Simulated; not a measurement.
# Simulated STM of Cu(111)-(2x2)-Te, top site

Aim: Tersoff-Hamann images and vacuum spectra of Cu(111)-(2x2)-Te, top site.

Main program and level: unnamed code; plane-wave DFT, PBEsol, built-in PAW, in the first sound run; inputs show where later runs differ.

**1. Set-up**

The cell holds 17 atoms: 16 Cu and 1 Te. Its edges and angles: a = 5.105 Å, b = 5.105 Å, c = 26.006 Å, α = 90.0°, β = 90.0°, γ = 60.0°. Vacuum lies along c.

**2. Relaxing the slab**

The structure is relaxed first, because levels and dipoles at a surface follow the positions of the outer atoms.

Contents of input.yaml:

```yaml
crystal:
  lattice:
    - [5.1053109602, 0.0, 0.0]
    - [2.5526554801, 4.4213289857, 0.0]
    - [0.0, 0.0, 26.0061739527]
  atoms:
    - { symbol: Cu, position: [0.0, 0.0, 0.3268454643] }
    - { symbol: Cu, position: [0.0, 0.5, 0.3268454643] }
    - { symbol: Cu, position: [0.5, 0.0, 0.3268454643] }
    - { symbol: Cu, position: [0.5, 0.5, 0.3268454643] }
    - { symbol: Cu, position: [0.16666667, 0.16666667, 0.4069892977] }
    - { symbol: Cu, position: [0.16666667, 0.66666667, 0.4069892977] }
    - { symbol: Cu, position: [0.66666667, 0.16666667, 0.4069892977] }
    - { symbol: Cu, position: [0.66666667, 0.66666667, 0.4069892977] }
    - { symbol: Cu, position: [0.33333333, 0.33333333, 0.487133131] }
    - { symbol: Cu, position: [0.33333333, 0.83333333, 0.487133131] }
    - { symbol: Cu, position: [0.83333333, 0.33333333, 0.487133131] }
    - { symbol: Cu, position: [0.83333333, 0.83333333, 0.487133131] }
    - { symbol: Cu, position: [0.0, 0.0, 0.5672769644] }
    - { symbol: Cu, position: [0.0, 0.5, 0.5672769644] }
    - { symbol: Cu, position: [0.5, 0.0, 0.5672769644] }
    - { symbol: Cu, position: [0.5, 0.5, 0.5672769644] }
    - { symbol: Te, position: [0.0, 0.0, 0.6731545357] }
kpoints:
  mp_grid: { grid: [6, 6, 1] }
hamiltonian:
  xc: pbesol
scf:
  occupations: { method: fermi_dirac, width: 0.1 }
  convergence: { dr2_threshold: 1.0e-08 }
efield:
  axis: 3
  dipole_correction: true
  ramp_position: 0.97
  ramp_width: 0.06
relax:
  f_tol: 0.015
  max_steps: 90
  constraints: [{ sites: [0, 1, 2, 3, 4, 5, 6, 7] }]
output:
  write_potential: true
  write_density: true
  volumetric_format: npy
```

The run is started by

```bash
$ dft run input.yaml --threads 4 --pin off --max-ram 12288MiB --backend cpu --events-out ev --progress --plain --runs-dir out
```

Numbers of over 12 decimals in the logs are rounded to 6 here.

Log:

```text
Engine: dft, aarch64-unknown-linux-gnu
Pseudopotentials: kind: paw
Pseudopotential: Cu, paw, valence charge 19, recommended cutoff 420 eV (normal), Cu.paw
Pseudopotential: Te, paw, valence charge 16, recommended cutoff 420 eV (normal), Te.paw
Functional definition: PBEsol
  exchange = pbesol_x
  correlation = pbesol_c
Crystal: 17 atoms, lattice volume = 587.018 Å³
Basis set: ecut = 420 eV, 11553 PW (Γ), exchange–correlation on 72×72×360 points (8 copies of the dense FFT grid, shifted against one another)
Bands: 192, of which v1, the nominal top of the filled ones, is band 160 counted from 1 (159 counted from 0)
Symmetry: 6 space group operations
Space group: P3m1 (ITA 156), of the structure as read, at distance tolerance 8.4e-5 Å
k-points: 7 of 36 (time reversal used)
Non-local potential: Cu, projectors of the file, l = 0: 3, l = 1: 2, l = 2: 3, l = 3: 1
Non-local potential: Te, projectors of the file, l = 0: 2, l = 1: 2, l = 2: 2, l = 3: 2
PAW form: soft (Blöchl's): semilocal exchange-correlation on the pseudo side does not see the compensation charge
PAW frozen core: Cu, regenerated for the run's functional, and the local potential with it (the file was generated under x = pbe(κ = 0.804, μ = 0.219515), c = pbe(β = 0.066725))
PAW frozen core: Te, regenerated for the run's functional, and the local potential with it (the file was generated under x = pbe(κ = 0.804, μ = 0.219515), c = pbe(β = 0.066725))
PAW one-centre angular grid: Cu, 590 points (default); XC on 64 Gauss nodes
PAW one-centre angular grid: Te, 590 points (default); XC on 64 Gauss nodes
Initial density: superposition of atomic densities (neutral atoms: chi_scale 0, normalization atom), corrected by the library's trained network
Initial wavefunctions: pseudopotential atomic-orbital guess
Functional: x = pbesol(κ = 0.804, μ = 0.123457), c = pbesol(β = 0.046)
SCF iter   1: F=—  HF=-112316.888122 eV  |F-HF|=—  |Δ(HF+E_count)|=         —  Δρ=1.26e-2  dr2=7.79e-1  ethr=1.77e-3  p=-0.056 e·Å  D=-1.71e-2 V/Å  ΔV_dip=0.44 eV  dr2_dipole=9.02e-2  V_vac-E_F(+/−)=5.32/4.88 eV  ⟨swp⟩=6.6  Hψ=5321  notcnv=0  defer=110
efield: sawtooth ramp at fractional position 0.9700 (set: `efield.ramp_position`, or a place that a band, a saddle search or an elastic batch's reference lends), width 0.0600; the density the first Hamiltonian is built on has a dipole p = -0.056 e·Å; the dipole correction subtracts the counter field D = -1.71e-2 V/Å, which shifts the + side's vacuum level by +0.44 eV against the − side's; the planar-averaged density in the ramp window peaks in size at 5.5e-5 e/Å³
preconditioner: auto → LDOS  [metal: Δε(μ)=0.033 eV  Ē_g=8.125 eV  σ=0.100 eV  W_gap=0.08  n_scr=128 (ndim 8)  ℏωp=20.7 eV  f_vac=0.582  D(μ)=8.98/eV (n_scr^D=54)  β→1.0]
SCF iter   2: F=—  HF=-112317.633888 eV  |F-HF|=—  |Δ(HF+E_count)|=   7.46e-1  Δρ=3.21e-2  dr2=3.28e0  ethr=2.43e-4  p=-0.041 e·Å  D=-1.25e-2 V/Å  ΔV_dip=0.32 eV  dr2_dipole=3.57e-3  V_vac-E_F(+/−)=5.41/5.08 eV  ⟨swp⟩=3.0  Hψ=3266  notcnv=0  defer=124  recentre
SCF iter   3: F=—  HF=-112316.802770 eV  |F-HF|=—  |Δ(HF+E_count)|=   8.31e-1  Δρ=3.82e-3  dr2=7.95e-2  ethr=2.43e-4  p=-0.055 e·Å  D=-1.68e-2 V/Å  ΔV_dip=0.44 eV  dr2_dipole=1.02e-2  V_vac-E_F(+/−)=5.36/4.93 eV  ⟨swp⟩=2.6  Hψ=2726  notcnv=0  defer=126
SCF iter   4: F=—  HF=-112316.792109 eV  |F-HF|=—  |Δ(HF+E_count)|=   1.07e-2  Δρ=6.02e-4  dr2=5.23e-3  ethr=2.48e-5  p=-0.055 e·Å  D=-1.70e-2 V/Å  ΔV_dip=0.44 eV  dr2_dipole=7.66e-4  V_vac-E_F(+/−)=5.39/4.94 eV  ⟨swp⟩=2.1  Hψ=2119  notcnv=0  defer=126
SCF iter   5: F=—  HF=-112316.791952 eV  |F-HF|=—  |Δ(HF+E_count)|=   1.57e-4  Δρ=4.29e-4  dr2=1.47e-3  ethr=1.63e-6  p=-0.055 e·Å  D=-1.69e-2 V/Å  ΔV_dip=0.44 eV  dr2_dipole=1.58e-6  V_vac-E_F(+/−)=5.40/4.96 eV  ⟨swp⟩=2.1  Hψ=1834  notcnv=0  defer=126
SCF iter   6: F=—  HF=-112316.791941 eV  |F-HF|=—  |Δ(HF+E_count)|=   1.11e-5  Δρ=8.17e-5  dr2=2.67e-4  ethr=4.59e-7  p=-0.055 e·Å  D=-1.68e-2 V/Å  ΔV_dip=0.44 eV  dr2_dipole=8.85e-6  V_vac-E_F(+/−)=5.40/4.96 eV  ⟨swp⟩=2.0  Hψ=1697  notcnv=0  defer=126
SCF iter   7: F=—  HF=-112316.791992 eV  |F-HF|=—  |Δ(HF+E_count)|=   5.09e-5  Δρ=1.03e-4  dr2=1.13e-4  ethr=8.34e-8  p=-0.054 e·Å  D=-1.66e-2 V/Å  ΔV_dip=0.43 eV  dr2_dipole=4.53e-5  V_vac-E_F(+/−)=5.40/4.97 eV  ⟨swp⟩=2.0  Hψ=1818  notcnv=0  defer=126
SCF iter   8: F=—  HF=-112316.792025 eV  |F-HF|=—  |Δ(HF+E_count)|=   3.33e-5  Δρ=4.14e-5  dr2=3.58e-5  ethr=3.53e-8  p=-0.054 e·Å  D=-1.66e-2 V/Å  ΔV_dip=0.43 eV  dr2_dipole=1.68e-5  V_vac-E_F(+/−)=5.40/4.97 eV  ⟨swp⟩=1.7  Hψ=1323  notcnv=0  defer=126
SCF iter   9: F=—  HF=-112316.791988 eV  |F-HF|=—  |Δ(HF+E_count)|=   3.75e-5  Δρ=4.40e-5  dr2=1.09e-5  ethr=1.12e-8  p=-0.054 e·Å  D=-1.65e-2 V/Å  ΔV_dip=0.43 eV  dr2_dipole=6.94e-7  V_vac-E_F(+/−)=5.41/4.98 eV  ⟨swp⟩=2.0  Hψ=1855  notcnv=0  defer=126
SCF iter  10: F=—  HF=-112316.791810 eV  |F-HF|=—  |Δ(HF+E_count)|=   1.78e-4  Δρ=3.03e-5  dr2=3.54e-6  ethr=3.42e-9  p=-0.054 e·Å  D=-1.65e-2 V/Å  ΔV_dip=0.43 eV  dr2_dipole=2.87e-8  V_vac-E_F(+/−)=5.41/4.98 eV  ⟨swp⟩=2.0  Hψ=1903  notcnv=0  defer=126
SCF iter  11: F=—  HF=-112316.791809 eV  |F-HF|=—  |Δ(HF+E_count)|=   4.48e-7  Δρ=5.15e-6  dr2=2.00e-7  ethr=1.11e-9  p=-0.054 e·Å  D=-1.65e-2 V/Å  ΔV_dip=0.43 eV  dr2_dipole=9.13e-9  V_vac-E_F(+/−)=5.41/4.98 eV  ⟨swp⟩=2.1  Hψ=1811  notcnv=0  defer=126
SCF iter  12: F=—  HF=-112316.791809 eV  |F-HF|=—  |Δ(HF+E_count)|=   1.60e-7  Δρ=3.19e-6  dr2=6.87e-8  ethr=6.26e-11  p=-0.054 e·Å  D=-1.65e-2 V/Å  ΔV_dip=0.43 eV  dr2_dipole=6.78e-11  V_vac-E_F(+/−)=5.41/4.98 eV  ⟨swp⟩=2.0  Hψ=2098  notcnv=0  defer=126
SCF iter  13: F=—  HF=-112316.791809 eV  |F-HF|=—  |Δ(HF+E_count)|=   1.16e-7  Δρ=1.63e-6  dr2=2.88e-8  ethr=2.15e-11  p=-0.054 e·Å  D=-1.65e-2 V/Å  ΔV_dip=0.43 eV  dr2_dipole=3.91e-10  V_vac-E_F(+/−)=5.41/4.98 eV  ⟨swp⟩=2.0  Hψ=1881  notcnv=0  defer=126
SCF iter  14: F=—  HF=-112316.791809 eV  |F-HF|=—  |Δ(HF+E_count)|=   7.23e-8  Δρ=1.69e-6  dr2=1.44e-8  ethr=8.99e-12  p=-0.054 e·Å  D=-1.65e-2 V/Å  ΔV_dip=0.43 eV  dr2_dipole=3.21e-10  V_vac-E_F(+/−)=5.41/4.98 eV  ⟨swp⟩=2.0  Hψ=1948  notcnv=0  defer=126
SCF iter  15: F=-112316.791809 eV  HF=-112316.791809 eV  |F-HF|=2.40e-8  |Δ(HF+E_count)|=   6.59e-9  Δρ=4.70e-7  dr2=1.24e-9  ethr=3.13e-12  p=-0.054 e·Å  D=-1.65e-2 V/Å  ΔV_dip=0.43 eV  dr2_dipole=4.17e-11  V_vac-E_F(+/−)=5.41/4.98 eV  ⟨swp⟩=8.6  Hψ=8218  notcnv=0
SCF 1 converged in 15 iterations: F = -112316.791809 eV  dr2 = 1.24e-9
[...]
relax step   6: F+E_penalty+E_count = -112317.80818701 eV  Δ(F+E_penalty+E_count) = -3.273e-3 eV  max|allowed force component| = 2.611e-2 eV/Å  Δτ_max = 0.0225 Å  (11 SCF iters, accepted)
SCF iter   1: F=—  HF=-112317.808564 eV  |F-HF|=—  |Δ(HF+E_count)|=         —  Δρ=2.15e-4  dr2=1.49e-4  ethr=4.23e-7  p=0.005 e·Å  D=1.69e-3 V/Å  ΔV_dip=-0.04 eV  dr2_dipole=3.88e-6  V_vac-E_F(+/−)=4.89/4.93 eV  ⟨swp⟩=3.0  Hψ=2409  notcnv=0  defer=128
efield: sawtooth ramp at fractional position 0.9700 (set: `efield.ramp_position`, or a place that a band, a saddle search or an elastic batch's reference lends), width 0.0600; the density the first Hamiltonian is built on has a dipole p = 0.005 e·Å; the dipole correction subtracts the counter field D = 1.69e-3 V/Å, which shifts the + side's vacuum level by -0.04 eV against the − side's; the planar-averaged density in the ramp window peaks in size at 2.4e-5 e/Å³
preconditioner: auto → LDOS  [metal: Δε(μ)=0.024 eV  Ē_g=8.356 eV  σ=0.100 eV  W_gap=0.06  n_scr=128 (ndim 8)  ℏωp=20.7 eV  f_vac=0.596  D(μ)=6.97/eV (n_scr^D=30)  β→1.0]
SCF iter   2: F=—  HF=-112317.808521 eV  |F-HF|=—  |Δ(HF+E_count)|=   4.33e-5  Δρ=6.90e-5  dr2=3.73e-5  ethr=4.65e-8  p=0.005 e·Å  D=1.69e-3 V/Å  ΔV_dip=-0.04 eV  dr2_dipole=4.44e-6  V_vac-E_F(+/−)=4.89/4.93 eV  ⟨swp⟩=2.4  Hψ=2612  notcnv=0  defer=128
SCF iter   3: F=—  HF=-112317.808497 eV  |F-HF|=—  |Δ(HF+E_count)|=   2.41e-5  Δρ=5.33e-5  dr2=1.01e-5  ethr=1.16e-8  p=0.005 e·Å  D=1.69e-3 V/Å  ΔV_dip=-0.04 eV  dr2_dipole=2.50e-8  V_vac-E_F(+/−)=4.89/4.93 eV  ⟨swp⟩=3.0  Hψ=2664  notcnv=0  defer=128
SCF iter   4: F=—  HF=-112317.808311 eV  |F-HF|=—  |Δ(HF+E_count)|=   1.86e-4  Δρ=2.77e-5  dr2=2.66e-6  ethr=3.16e-9  p=0.005 e·Å  D=1.68e-3 V/Å  ΔV_dip=-0.04 eV  dr2_dipole=7.10e-9  V_vac-E_F(+/−)=4.89/4.93 eV  ⟨swp⟩=2.6  Hψ=2435  notcnv=0  defer=128
SCF iter   5: F=—  HF=-112317.808311 eV  |F-HF|=—  |Δ(HF+E_count)|=   2.06e-7  Δρ=8.01e-6  dr2=2.63e-7  ethr=8.31e-10  p=0.005 e·Å  D=1.69e-3 V/Å  ΔV_dip=-0.04 eV  dr2_dipole=3.88e-9  V_vac-E_F(+/−)=4.89/4.93 eV  ⟨swp⟩=2.3  Hψ=1838  notcnv=0  defer=128
SCF iter   6: F=—  HF=-112317.808311 eV  |F-HF|=—  |Δ(HF+E_count)|=   6.41e-8  Δρ=2.04e-6  dr2=2.61e-8  ethr=8.21e-11  p=0.005 e·Å  D=1.69e-3 V/Å  ΔV_dip=-0.04 eV  dr2_dipole=2.47e-10  V_vac-E_F(+/−)=4.89/4.93 eV  ⟨swp⟩=2.0  Hψ=2016  notcnv=0  defer=128
SCF iter   7: F=-112317.808311 eV  HF=-112317.808311 eV  |F-HF|=2.89e-8  |Δ(HF+E_count)|=   7.48e-8  Δρ=1.04e-6  dr2=7.32e-9  ethr=3.13e-12  p=0.005 e·Å  D=1.69e-3 V/Å  ΔV_dip=-0.04 eV  dr2_dipole=2.54e-11  V_vac-E_F(+/−)=4.89/4.93 eV  ⟨swp⟩=9.1  Hψ=9196  notcnv=0
SCF 7 converged in 7 iterations: F = -112317.808311 eV  dr2 = 7.32e-9
relax step   7: F+E_penalty+E_count = -112317.80831075 eV  Δ(F+E_penalty+E_count) = -1.237e-4 eV  max|allowed force component| = 8.952e-4 eV/Å  Δτ_max = 0.0037 Å  (7 SCF iters, accepted)
NSCF: frozen V_eff on 7 k-points
the band table was solved once a step of the walk had ended and its energy, with any forces and stress, was formed, with the checks that follow a solve (6341 applications of the Hamiltonian). They found nothing against the state; the energy, forces and stress were not computed again (output.eigenvalues in the input reference)
WARN: The output density's exchange-correlation potential varies sharply where the density is thin. Do not read a vacuum level from v_tot or v_xc, or from such a field of the output density. On a cell that repeats whose density bears no net charge and no dipole along the vacuum's axis use v_es (v_loc + v_h of the components); under efield.dipole_correction with no amplitude use v_es + v_field, which holds any externa [...]
SCF converged after 7 iterations
Free energy (F): -112317.808311 eV
Harris-Foulkes:  -112317.808311 eV  (|F-HF|=2.89e-8)
Internal energy: -112317.589687 eV  (E = F + TS)
E sigma→0 (E₀):  -112317.698999 eV
Entropy (-TS):   -0.218623 eV (-12.860 meV/atom)
Fermi energy:    2.773764 eV
Dipole field:    D = 0.001690 V/Å  (p = 0.005484 e·Å, saw-weighted, corrected)
Work function:   Φ+ = 4.8889 eV   Φ− = 4.9329 eV
Levels:          The Fermi level and band energies are counted from a zero that moves with the ramp; work functions are not
--- Per-component energies (eV) ---
  E_band       = -10290.809755
  E_kinetic    = 4979.161270
  E_local      = -854678.042600  (includes V_loc(G=0)·N_el)
  E_nonlocal   = 5976.419385
  E_hartree    = 421486.646139
  E_xc         = -1539.105918
  E_vxc        = -1938.720398  (∫ρ·V_xc dr)
  E_paw        = -30623.543867  (= ΣΔE_a)
  E_vpaw       = -7603.505972  (= ΣTr[D̂ρ^β])
  E_aug_tail   = 0.003796  (compensation charges beyond the density's cutoff)
  E_efield     = 0.000005  (sawtooth field / dipole correction)
  E_vefield    = 0.624837  (∫n·V_field dr)
  E_ewald      = 342077.198053
  E_core_change = 3.674050  (= ΣΔE_core)
  E_smearing   = -0.218623  (= −TS)
  E_closure    = -0.000000  (closes the sum)
  Σ components = -112317.808311   (vs F -112317.808311, Δ=0.00e0)
--- Forces (eV/Å), atoms counted from 1 ---
  atom   1  Cu     0.00000000     0.00000000     0.27987436
  atom   2  Cu    -0.02119689     0.01223803     0.29613606
  atom   3  Cu     0.00000000    -0.02447606     0.29613606
  atom   4  Cu     0.02119689     0.01223803     0.29613606
  atom   5  Cu     0.06028422     0.03480511    -0.20609989
  atom   6  Cu    -0.00000000    -0.06961022    -0.20609989
  atom   7  Cu    -0.06028422     0.03480511    -0.20609989
  atom   8  Cu    -0.00000000     0.00000000    -0.54916756
  atom   9  Cu    -0.00000000    -0.00000000     0.00089519
  atom  10  Cu     0.00035645    -0.00020580    -0.00007265
  atom  11  Cu     0.00000000     0.00041159    -0.00007265
  atom  12  Cu    -0.00035645    -0.00020580    -0.00007265
  atom  13  Cu    -0.00000000    -0.00000000    -0.00041239
  atom  14  Cu     0.00071567    -0.00041319    -0.00041276
  atom  15  Cu     0.00000000     0.00082638    -0.00041276
  atom  16  Cu    -0.00071567    -0.00041319    -0.00041276
  atom  17  Te     0.00000000     0.00000000     0.00020746
  max |Σ_I F_I| component: 4.93e-5 eV/Å
--- Band table (eV; the first three rows and the last of 7) ---
  k-point 0: bands = [... 156 lower, 2.2155, 2.5245, 2.7941, 2.7941, 3.5222, 3.7345, 3.7345, 3.9623, ... 28 higher]
  k-point 1: bands = [... 156 lower, 1.8702, 2.3937, 2.6264, 2.7399, 2.7696, 3.2495, 3.5348, 3.8631, ... 28 higher]
  k-point 2: bands = [... 156 lower, 1.9717, 2.0580, 2.5860, 2.7102, 2.9307, 3.2800, 3.4994, 3.6616, ... 28 higher]
  k-point 6: bands = [... 156 lower, 1.6286, 1.6616, 1.6799, 2.6860, 2.6975, 3.2144, 4.6848, 4.6995, ... 28 higher]
--- Relaxed structure (7 steps of the walk, 7 accepted, 0 SCFs on fresh bases) ---
  F+E_penalty+E_count = -112317.80831075 eV   max|allowed force component| = 8.952e-4 eV/Å
  atoms:
    - { symbol: Cu, position: [0.0, 0.0, 0.3268454643] }
    - { symbol: Cu, position: [2.7755575615628914e-17, 0.500000, 0.3268454643] }
    - { symbol: Cu, position: [0.500000, 0.0, 0.3268454643] }
    - { symbol: Cu, position: [0.5, 0.500000, 0.3268454643] }
    - { symbol: Cu, position: [0.166667, 0.166667, 0.4069892977] }
    - { symbol: Cu, position: [0.166667, 0.666667, 0.4069892977] }
    - { symbol: Cu, position: [0.666667, 0.166667, 0.4069892977] }
    - { symbol: Cu, position: [0.666667, 0.666667, 0.4069892977] }
    - { symbol: Cu, position: [0.333333, 0.333333, 0.487285] }
    - { symbol: Cu, position: [0.341934, 0.829033, 0.484100] }
    - { symbol: Cu, position: [0.829033, 0.341934, 0.484100] }
    - { symbol: Cu, position: [0.829033, 0.829033, 0.484100] }
    - { symbol: Cu, position: [-2.4381920817532046e-18, 0, 0.554343] }
    - { symbol: Cu, position: [-0.00165064, 0.500825, 0.567055] }
    - { symbol: Cu, position: [0.500825, -0.00165064, 0.567055] }
    - { symbol: Cu, position: [0.500825, 0.500825, 0.567055] }
    - { symbol: Te, position: [-5.439124969878394e-18, 0, 0.644302] }
```

Wall time 4.1 min (4 threads of Arm Neoverse V1, shared host); peak memory 2.6 GiB; 16 min of CPU time.

Relaxation path:

```csv
step,energy less that of the first step (eV),largest force component (eV/Å)
1,0.0000,2.4435
2,-0.4507,2.1145
3,-0.7586,0.7006
4,-0.9297,0.8956
5,-1.0131,0.1181
6,-1.0164,0.0261
7,-1.0165,0.0009
```

The run keeps the 6 symmetry operations that it works with, so distortions that break them were not tested.

The atoms that moved most (Å):

```csv
atom,dx,dy,dz,length
Te17,0.000,0.000,-0.750,0.750
Cu13,0.000,0.000,-0.336,0.336
Cu11,0.000,0.038,-0.079,0.088
Cu10,0.033,-0.019,-0.079,0.088
Cu12,-0.033,-0.019,-0.079,0.088
Cu14,-0.006,0.004,-0.006,0.009
Cu15,0.000,-0.007,-0.006,0.009
Cu16,0.006,0.004,-0.006,0.009
```

Numbers from this step:

```
energy at zero smearing        : -112317.6990 eV
work function, upper face      : 4.889 eV
work function, lower face      : 4.933 eV
dipole along the normal        : 0.005484 e·Å
step between the vacuum levels : -0.04397 eV
```

The relaxation took 7 steps and lowered the energy by 1.0 eV; the largest force on the free atoms ends at 8.9e-4 eV/Å.

The work function of the upper face is 4.89 eV.

[end of part 1 of 4]

[Logs are printed without paths, hosts, clocks, repeated set-up lines and the standing remarks that a program may print on its own settings, such as how far it seeks lower states.]

[Hosts, paths, dates, database ids (printed as entryN), source tags and the programs' standing remarks are cut or masked in the printed files.]
